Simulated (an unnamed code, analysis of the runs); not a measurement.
# From contact to tunnelling in a linear Bi chain, part 3 of 4

Wanted: the passage from contact to tunnelling in a linear Bi chain.

unnamed code; DFT PBEsol, plane waves, PAW; relaxation of a chain's period (the session's first sound run).

So far, conductance of the junction (G₀): step 4 (transmission between the leads, stretch of the bond -0.2 Å) 2.93; step 5 (stretch of the bond 0.3 Å) 2.79.

## Step 7: Transmission between the leads, stretch of the bond 0.7 Å

This step: DFT PBEsol, plane waves, PAW; transmission of a junction in a chain (unnamed code).

The bond is now opened by 0.7 Å, the other bonds kept.

The cell differs from the one that the last finished run ended in (c 34.136 → 34.536 Å).

input.yaml reads:

```yaml
crystal:
  lattice:
    - [7.5, 0.0, 0.0]
    - [0.0, 7.5, 0.0]
    - [0.0, 0.0, 34.5358220959]
  atoms:
    - { symbol: Bi, position: [0.5, 0.5, 0.0] }
    - { symbol: Bi, position: [0.5, 0.5, 0.081644266] }
    - { symbol: Bi, position: [0.5, 0.5, 0.163288532] }
    - { symbol: Bi, position: [0.5, 0.5, 0.244932798] }
    - { symbol: Bi, position: [0.5, 0.5, 0.326577063] }
    - { symbol: Bi, position: [0.5, 0.5, 0.408221329] }
    - { symbol: Bi, position: [0.5, 0.5, 0.510134405] }
    - { symbol: Bi, position: [0.5, 0.5, 0.591778671] }
    - { symbol: Bi, position: [0.5, 0.5, 0.673422937] }
    - { symbol: Bi, position: [0.5, 0.5, 0.755067202] }
    - { symbol: Bi, position: [0.5, 0.5, 0.836711468] }
    - { symbol: Bi, position: [0.5, 0.5, 0.918355734] }
kpoints:
  mp_grid: { grid: [1, 1, 4] }
scf:
  occupations: { method: fermi_dirac, width: 0.05 }
hamiltonian:
  xc: pbesol
output:
  transmission:
    e_range: [-2, 2]
    de: 0.035
    kmesh: [1, 1]
    reduced_basis: true
    leads: [[11, 0]]
  dos: { projected: true, e_range: [-4, 3] }
  write_potential: true
  write_density: true
  volumetric_format: npy
```

Command:

```
> dft run input.yaml --threads 4 --pin off --max-ram 8192MiB --backend cpu --events-out ev --progress --plain --runs-dir out
```

Numbers of over 12 decimals in the logs are rounded to 6 here.

The log of the run:

```text
[...]
Crystal: 12 atoms, lattice volume = 1942.640 Å³
Basis set: ecut = 420 eV, 37963 PW (Γ)
Bands: 108, of which v1, the nominal top of the filled ones, is band 90 counted from 1 (89 counted from 0)
Symmetry: 16 space group operations
[...]
k-points: 3 of 4
[...]
basis      : 497 plane waves across, 44 finite elements along
  points     : 1, standing for a mesh of 1 x 1
[...]
filled         : 24.3 meV under the level at which it is neutral
    channels       : 3.000000e0 a spin
[...]
junction   : crystal 0 to crystal 0, -0.70 to 31.02 Å
    transmission   : 1.971796e0 a spin
[...]
conductance    : 2.7147e14 S/m² at 300 K (2.7148e14 on every other energy)
[...]
resistance     : 1.2637e-3 Ω µm² beyond half of each lead's own
[key lines of the parts left out:]
SCF converged after 9 iterations
Free energy (F): -146887.324026 eV
Fermi energy:    -1.525939 eV
```

Wall time 40 s (4 threads of Arm Neoverse V2, shared host); peak memory 3.2 GiB; 2.4 min of CPU time.

The conductance is 1.97 G₀, with 3 channels a spin open in the lead. The conductance is 0.71 times that of the last run that gave one. The lead's Hamiltonian steps by 23.8 meV, which the program lets pass, though it counts in the error estimate.

## Step 8: Transmission between the leads, stretch of the bond 1.2 Å

The bond is now opened by 1.2 Å, the other bonds kept.

The cell differs from the one that the last finished run ended in (c 34.536 → 35.036 Å).

input.yaml, the sections that differ from step 7:

```yaml
crystal:
  lattice:
    - [7.5, 0.0, 0.0]
    - [0.0, 7.5, 0.0]
    - [0.0, 0.0, 35.0358220959]
  atoms:
    - { symbol: Bi, position: [0.5, 0.5, 0.0] }
    - { symbol: Bi, position: [0.5, 0.5, 0.080479112] }
    - { symbol: Bi, position: [0.5, 0.5, 0.160958223] }
    - { symbol: Bi, position: [0.5, 0.5, 0.241437335] }
    - { symbol: Bi, position: [0.5, 0.5, 0.321916447] }
    - { symbol: Bi, position: [0.5, 0.5, 0.402395559] }
    - { symbol: Bi, position: [0.5, 0.5, 0.51712533] }
    - { symbol: Bi, position: [0.5, 0.5, 0.597604441] }
    - { symbol: Bi, position: [0.5, 0.5, 0.678083553] }
    - { symbol: Bi, position: [0.5, 0.5, 0.758562665] }
    - { symbol: Bi, position: [0.5, 0.5, 0.839041777] }
    - { symbol: Bi, position: [0.5, 0.5, 0.919520888] }
# kpoints, scf, hamiltonian, output: as in step 7
```

The log of the run:

```text
[...]
Crystal: 12 atoms, lattice volume = 1970.765 Å³
Basis set: ecut = 420 eV, 38589 PW (Γ)
Bands: 108, of which v1, the nominal top of the filled ones, is band 90 counted from 1 (89 counted from 0)
Symmetry: 16 space group operations
[...]
k-points: 3 of 4
[...]
points     : 1, standing for a mesh of 1 x 1
[...]
filled         : 25.6 meV under the level at which it is neutral
    channels       : 3.000000e0 a spin
[...]
junction   : crystal 0 to crystal 0, -1.40 to 30.82 Å
    transmission   : 9.296486e-1 a spin
[...]
conductance    : 1.2806e14 S/m² at 300 K (1.2807e14 on every other energy)
[...]
resistance     : 5.3892e-3 Ω µm² beyond half of each lead's own
[key lines of the parts left out:]
SCF converged after 10 iterations
Free energy (F): -146887.021908 eV
Fermi energy:    -1.563333 eV
```

Run time: 43 s. Hardware: 4 threads; peak memory 3.2 GiB.

The transmission, one spin by energy, zero at the Fermi level:

```csv
energy (eV),"transmission, one spin"
-2.000,0.292
-1.790,0.316
-1.615,0.335
-1.405,0.399
-1.195,0.468
-0.985,0.549
-0.810,0.596
-0.600,0.643
-0.390,0.722
-0.215,0.818
-0.005,0.930
0.205,0.971
0.415,0.953
0.590,0.936
0.800,0.937
1.010,0.954
1.185,0.958
1.395,0.927
1.605,0.856
1.815,0.755
```

The conductance is 0.930 G₀, with 3 channels a spin open in the lead. The conductance is 0.47 times that of the last run that gave one. The lead's Hamiltonian steps by 28.0 meV, which the program calls too much for a lead.

## Step 9: Transmission, stretch of the bond 1.8 Å

The bond is now opened by 1.8 Å, the other bonds kept.

The cell differs from the one that the last finished run ended in (c 35.036 → 35.636 Å).

input.yaml reads:

```yaml
crystal:
  lattice:
    - [7.5, 0.0, 0.0]
    - [0.0, 7.5, 0.0]
    - [0.0, 0.0, 35.6358220959]
  atoms:
    - { symbol: Bi, position: [0.5, 0.5, 0.0] }
    - { symbol: Bi, position: [0.5, 0.5, 0.079124086] }
    - { symbol: Bi, position: [0.5, 0.5, 0.158248171] }
    - { symbol: Bi, position: [0.5, 0.5, 0.237372257] }
    - { symbol: Bi, position: [0.5, 0.5, 0.316496343] }
    - { symbol: Bi, position: [0.5, 0.5, 0.395620428] }
    - { symbol: Bi, position: [0.5, 0.5, 0.525255486] }
    - { symbol: Bi, position: [0.5, 0.5, 0.604379572] }
    - { symbol: Bi, position: [0.5, 0.5, 0.683503657] }
    - { symbol: Bi, position: [0.5, 0.5, 0.762627743] }
    - { symbol: Bi, position: [0.5, 0.5, 0.841751829] }
    - { symbol: Bi, position: [0.5, 0.5, 0.920875914] }
kpoints:
  mp_grid: { grid: [1, 1, 4] }
scf:
  occupations: { method: fermi_dirac, width: 0.05 }
hamiltonian:
  xc: pbesol
output:
  transmission:
    e_range: [-2, 2]
    de: 0.035
    kmesh: [1, 1]
    reduced_basis: true
    leads: [[11, 0]]
  dos: { projected: true, e_range: [-4, 3] }
  write_potential: true
  write_density: true
  volumetric_format: npy
  elf: true
```

The log of the run:

```text
[...]
Crystal: 12 atoms, lattice volume = 2004.515 Å³
Basis set: ecut = 420 eV, 39207 PW (Γ)
Bands: 108, of which v1, the nominal top of the filled ones, is band 90 counted from 1 (89 counted from 0)
Symmetry: 16 space group operations
[...]
k-points: 3 of 4
[...]
points     : 1, standing for a mesh of 1 x 1
[...]
filled         : 39.2 meV under the level at which it is neutral
    channels       : 3.000000e0 a spin
[...]
junction   : crystal 0 to crystal 0, -1.40 to 31.42 Å
    transmission   : 2.940574e-1 a spin
[...]
conductance    : 4.0558e13 S/m² at 300 K (4.0569e13 on every other energy)
[...]
resistance     : 2.2236e-2 Ω µm² beyond half of each lead's own
[key lines of the parts left out:]
SCF converged after 11 iterations
Free energy (F): -146886.840547 eV
Fermi energy:    -1.606865 eV
```

The job ended after 40 s (4 threads; peak memory 3.3 GiB).

The conductance is 0.294 G₀, with 3 channels a spin open in the lead. The conductance is 0.32 times that of the last run that gave one. The lead's Hamiltonian steps by 20.8 meV, which the program lets pass, though it counts in the error estimate.

## Step 10: Landauer integrals

This step: Landauer integrals over the computed T(E), interpolated linearly between its energies (analysis of the runs above).

This step gave:

| Property | Result |
| --- | --- |
| conductance at 300 K, interpolated from T(E) | 0.2944 G₀ |
| thermopower at 300 K | -3.912 μV/K |
| Lorenz number over L0 | 0.9945 |

T(E) held rigid; rough near sharp steps of T(E). Table of conductance at 300 K by shift of the leads' level:

```csv
shift of the leads' level (eV),conductance at 300 K (G₀)
-1.6,0.0944
-1.4,0.111
-1.2,0.130
-1.0,0.153
-0.8,0.174
-0.6,0.195
-0.4,0.222
-0.2,0.258
0.0,0.294
0.2,0.318
0.4,0.328
0.6,0.338
0.8,0.352
1.0,0.371
1.2,0.387
1.4,0.394
1.6,0.392
```

T(E) held rigid; rough near sharp steps of T(E). The thermopower at 300 K by shift of the leads' level:

```csv
shift of the leads' level (eV),thermopower at 300 K (μV/K)
-1.6,-5.02
-1.4,-5.91
-1.2,-5.95
-1.0,-5.38
-0.8,-4.20
-0.6,-4.35
-0.4,-5.25
-0.2,-5.46
0.0,-3.91
0.2,-1.77
0.4,-0.922
0.6,-1.26
0.8,-1.79
1.0,-1.84
1.2,-1.16
1.4,-0.167
1.6,0.510
```

The two levels move by half the bias each and T(E) is held rigid. Table of current from the zero-bias T(E) by bias:

```csv
bias (V),current from the zero-bias T(E) (μA)
0.000,0
0.100,2.28
0.200,4.55
0.300,6.81
0.400,9.05
0.500,11.3
0.600,13.5
0.700,15.6
0.800,17.8
0.900,19.9
1.000,22.0
1.100,24.1
1.200,26.1
1.300,28.2
1.400,30.3
1.500,32.3
1.600,34.3
1.700,36.4
1.800,38.4
1.900,40.4
2.000,42.5
```

The thermopower is -3.91 μV/K. The Lorenz ratio is 0.99, where the Wiedemann-Franz law gives 1. Moving the level by up to 0.1 eV either way gives -4.9 to -2.8 μV/K.

## Step 11: The open system, stretch of the bond 2.5 Å

This step: DFT PBEsol, plane waves, PAW; transmission of a junction in a chain (unnamed code).

The bond is now opened by 2.5 Å, the other bonds kept.

The cell differs from the one that the last finished run ended in (c 35.636 → 36.336 Å).

input.yaml reads:

```yaml
crystal:
  lattice:
    - [7.5, 0.0, 0.0]
    - [0.0, 7.5, 0.0]
    - [0.0, 0.0, 36.3358220959]
  atoms:
    - { symbol: Bi, position: [0.5, 0.5, 0.0] }
    - { symbol: Bi, position: [0.5, 0.5, 0.077599781] }
    - { symbol: Bi, position: [0.5, 0.5, 0.155199562] }
    - { symbol: Bi, position: [0.5, 0.5, 0.232799343] }
    - { symbol: Bi, position: [0.5, 0.5, 0.310399124] }
    - { symbol: Bi, position: [0.5, 0.5, 0.387998906] }
    - { symbol: Bi, position: [0.5, 0.5, 0.534401313] }
    - { symbol: Bi, position: [0.5, 0.5, 0.612001094] }
    - { symbol: Bi, position: [0.5, 0.5, 0.689600876] }
    - { symbol: Bi, position: [0.5, 0.5, 0.767200657] }
    - { symbol: Bi, position: [0.5, 0.5, 0.844800438] }
    - { symbol: Bi, position: [0.5, 0.5, 0.922400219] }
kpoints:
  mp_grid: { grid: [1, 1, 4] }
scf:
  occupations: { method: fermi_dirac, width: 0.05 }
hamiltonian:
  xc: pbesol
output:
  transmission:
    e_range: [-2, 2]
    de: 0.035
    kmesh: [1, 1]
    reduced_basis: true
    leads: [[11, 0]]
  dos: { projected: true, e_range: [-4, 3] }
  write_potential: true
  write_density: true
  volumetric_format: npy
```

The log of the run:

```text
[...]
Crystal: 12 atoms, lattice volume = 2043.890 Å³
Basis set: ecut = 420 eV, 40017 PW (Γ)
Bands: 108, of which v1, the nominal top of the filled ones, is band 90 counted from 1 (89 counted from 0)
Symmetry: 16 space group operations
[...]
k-points: 3 of 4
[...]
points     : 1, standing for a mesh of 1 x 1
[...]
filled         : 51.9 meV under the level at which it is neutral
    channels       : 3.000000e0 a spin
[...]
junction   : crystal 0 to crystal 0, -0.70 to 32.82 Å
    transmission   : 6.546138e-2 a spin
[...]
conductance    : 9.0429e12 S/m² at 300 K (9.0464e12 on every other energy)
[...]
resistance     : 1.0816e-1 Ω µm² beyond half of each lead's own
[key lines of the parts left out:]
SCF converged after 11 iterations
Free energy (F): -146886.767352 eV
Fermi energy:    -1.655124 eV
```

Wall time 36 s (4 threads); peak memory 3.4 GiB; 2.2 min of CPU time.

Table of transmission, one spin by energy, zero at the Fermi level:

```csv
energy (eV),"transmission, one spin"
-2.00,0.0124
-1.90,0.0135
-1.79,0.0146
-1.69,0.0158
-1.58,0.0171
-1.48,0.0188
-1.37,0.0208
-1.23,0.0236
-1.12,0.0259
-1.02,0.0285
-0.92,0.0312
-0.81,0.0340
-0.70,0.0369
-0.60,0.0400
-0.49,0.0435
-0.39,0.0475
-0.28,0.0521
-0.18,0.0570
-0.07,0.0621
-0.01,0.0655
0.07,0.0686
0.17,0.0728
0.28,0.0766
0.38,0.0802
0.48,0.0839
0.59,0.0879
0.69,0.0923
0.80,0.0972
0.91,0.103
1.01,0.108
1.11,0.114
1.22,0.120
1.36,0.128
1.47,0.133
1.57,0.139
1.68,0.145
1.78,0.151
1.89,0.157
1.99,0.161
```

The conductance is 0.0657 G₀, with 3 channels a spin open in the lead. The conductance is 0.22 times that of the last run that gave one. The lead's Hamiltonian steps by 13.9 meV, which the program lets pass, though it counts in the error estimate.

## Step 12: Transmission between the leads, stretch of the bond 3.3 Å

The bond is now opened by 3.3 Å, the other bonds kept.

The cell differs from the one that the last finished run ended in (c 36.336 → 37.136 Å).

input.yaml, the sections that differ from step 11:

```yaml
crystal:
  lattice:
    - [7.5, 0.0, 0.0]
    - [0.0, 7.5, 0.0]
    - [0.0, 0.0, 37.1358220959]
  atoms:
    - { symbol: Bi, position: [0.5, 0.5, 0.0] }
    - { symbol: Bi, position: [0.5, 0.5, 0.075928085] }
    - { symbol: Bi, position: [0.5, 0.5, 0.151856169] }
    - { symbol: Bi, position: [0.5, 0.5, 0.227784254] }
    - { symbol: Bi, position: [0.5, 0.5, 0.303712338] }
    - { symbol: Bi, position: [0.5, 0.5, 0.379640423] }
    - { symbol: Bi, position: [0.5, 0.5, 0.544431492] }
    - { symbol: Bi, position: [0.5, 0.5, 0.620359577] }
    - { symbol: Bi, position: [0.5, 0.5, 0.696287662] }
    - { symbol: Bi, position: [0.5, 0.5, 0.772215746] }
    - { symbol: Bi, position: [0.5, 0.5, 0.848143831] }
    - { symbol: Bi, position: [0.5, 0.5, 0.924071915] }
# kpoints, scf, hamiltonian, output: as in step 11
```

The log of the run:

```text
[...]
Crystal: 12 atoms, lattice volume = 2088.890 Å³
Basis set: ecut = 420 eV, 40909 PW (Γ)
Bands: 108, of which v1, the nominal top of the filled ones, is band 90 counted from 1 (89 counted from 0)
Symmetry: 16 space group operations
[...]
k-points: 3 of 4
[...]
points     : 1, standing for a mesh of 1 x 1
[...]
filled         : 53.1 meV under the level at which it is neutral
    channels       : 3.000000e0 a spin
[...]
junction   : crystal 0 to crystal 0, -1.40 to 32.92 Å
    transmission   : 1.096502e-2 a spin
[...]
conductance    : 1.5175e12 S/m² at 300 K (1.5183e12 on every other energy)
[...]
resistance     : 6.5658e-1 Ω µm² beyond half of each lead's own
[key lines of the parts left out:]
SCF converged after 11 iterations
Free energy (F): -146886.746092 eV
Fermi energy:    -1.708893 eV
```

The job ended after 36 s (4 threads; peak memory 3.4 GiB; 2.2 min of CPU time).

The conductance is 0.0110 G₀, with 3 channels a spin open in the lead. The conductance is 0.17 times that of the last run that gave one. The lead's Hamiltonian steps by 11.7 meV, which the program lets pass, though it counts in the error estimate.

## Step 13: Transmission between the leads, stretch of the bond 4.2 Å

The bond is now opened by 4.2 Å, the other bonds kept.

The cell differs from the one that the last finished run ended in (c 37.136 → 38.036 Å).

input.yaml, the sections that differ from step 12:

```yaml
crystal:
  lattice:
    - [7.5, 0.0, 0.0]
    - [0.0, 7.5, 0.0]
    - [0.0, 0.0, 38.0358220959]
  atoms:
    - { symbol: Bi, position: [0.5, 0.5, 0.0] }
    - { symbol: Bi, position: [0.5, 0.5, 0.074131481] }
    - { symbol: Bi, position: [0.5, 0.5, 0.148262963] }
    - { symbol: Bi, position: [0.5, 0.5, 0.222394444] }
    - { symbol: Bi, position: [0.5, 0.5, 0.296525926] }
    - { symbol: Bi, position: [0.5, 0.5, 0.370657407] }
    - { symbol: Bi, position: [0.5, 0.5, 0.555211111] }
    - { symbol: Bi, position: [0.5, 0.5, 0.629342593] }
    - { symbol: Bi, position: [0.5, 0.5, 0.703474074] }
    - { symbol: Bi, position: [0.5, 0.5, 0.777605556] }
    - { symbol: Bi, position: [0.5, 0.5, 0.851737037] }
    - { symbol: Bi, position: [0.5, 0.5, 0.925868519] }
# kpoints, scf, hamiltonian, output: as in step 12
```

The log of the run:

```text
[...]
Crystal: 12 atoms, lattice volume = 2139.515 Å³
Basis set: ecut = 420 eV, 41847 PW (Γ)
Bands: 108, of which v1, the nominal top of the filled ones, is band 90 counted from 1 (89 counted from 0)
Symmetry: 16 space group operations
[...]
k-points: 3 of 4
[...]
basis      : 497 plane waves across, 48 finite elements along
  points     : 1, standing for a mesh of 1 x 1
[...]
filled         : 53.7 meV under the level at which it is neutral
    channels       : 3.000000e0 a spin
[...]
junction   : crystal 0 to crystal 0, -1.40 to 33.82 Å
    transmission   : 1.503864e-3 a spin
[...]
conductance    : 2.0854e11 S/m² at 300 K (2.0870e11 on every other energy)
[...]
resistance     : 4.7929e0 Ω µm² beyond half of each lead's own
[key lines of the parts left out:]
SCF converged after 11 iterations
Free energy (F): -146886.740751 eV
Fermi energy:    -1.768175 eV
```

It took 41 s on 4 threads; peak memory 3.5 GiB.

The conductance is 0.00151 G₀, with 3 channels a spin open in the lead. The conductance is 0.14 times that of the last run that gave one. The lead's Hamiltonian steps by 11.4 meV, which the program lets pass, though it counts in the error estimate. The largest term of the program's error estimate is 6 %.

## Step 14: The series together

Times are for 4 threads of Arm Neoverse V2, shared host. Results by setting:

```csv
no.,stretch of the bond (Å),conductance at 300 K (G₀),time,memory (GiB)
1,-0.2,2.929,33 s,3.1
2,0.3,2.789,35 s,3.2
3,0.7,1.971,40 s,3.2
4,1.2,0.9297,43 s,3.2
5,1.8,0.2944,40 s,3.3
6,2.5,0.06565,36 s,3.4
7,3.3,0.01102,36 s,3.4
8,4.2,0.001514,41 s,3.5
```

The runs together. Transmission against energy, zero at the Fermi level:

```csv
energy (eV),-0.2,0.3,1.2,1.8,3.3,4.2
-2.000,0.980,0.939,0.292,0.0742,0.00149,1.4e-4
-1.790,0.981,0.943,0.316,0.0843,0.00183,1.8e-4
-1.615,1.14,0.946,0.335,0.0932,0.00216,2.2e-4
-1.405,2.44,1.87,0.399,0.111,0.00270,2.8e-4
-1.195,2.69,2.26,0.468,0.131,0.00336,3.6e-4
-0.985,2.77,2.46,0.549,0.155,0.00418,4.7e-4
-0.810,2.79,2.52,0.596,0.173,0.00497,5.8e-4
-0.600,2.83,2.58,0.643,0.195,0.00607,7.4e-4
-0.390,2.88,2.67,0.722,0.223,0.00747,9.5e-4
-0.215,2.91,2.74,0.818,0.255,0.00894,0.00117
-0.005,2.93,2.79,0.930,0.294,0.0110,0.00150
0.100,2.93,2.80,0.961,0.309,0.0120,0.00169
0.135,2.93,2.80,0.966,0.312,0.0124,0.00176
0.205,2.93,2.80,0.971,0.318,0.0131,0.00190
0.415,2.92,2.78,0.953,0.329,0.0153,0.00236
0.590,2.91,2.76,0.936,0.337,0.0174,0.00284
0.800,2.90,2.74,0.937,0.352,0.0205,0.00358
1.010,2.90,2.74,0.954,0.372,0.0244,0.00455
1.185,2.89,2.73,0.958,0.386,0.0281,0.00558
1.395,2.87,2.69,0.927,0.394,0.0333,0.00717
1.430,2.87,2.68,0.917,0.394,0.0343,0.00748
1.605,2.83,2.60,0.856,0.392,0.0396,0.00931
1.815,2.67,2.36,0.755,0.382,0.0475,0.0123
```

## Step 15: The trend

This step: exponential fit of the tunnelling conductance (analysis of the runs above).

A straight line through the logarithm tests for exponential decay.

[end of part 3 of 4]

[Logs are printed without paths, hosts, clocks, repeated set-up lines and the standing remarks that a program may print on its own settings, such as how far it seeks lower states.]

[Hosts, paths, dates, database ids (printed as entryN), source tags and the programs' standing remarks are cut or masked in the printed files.]
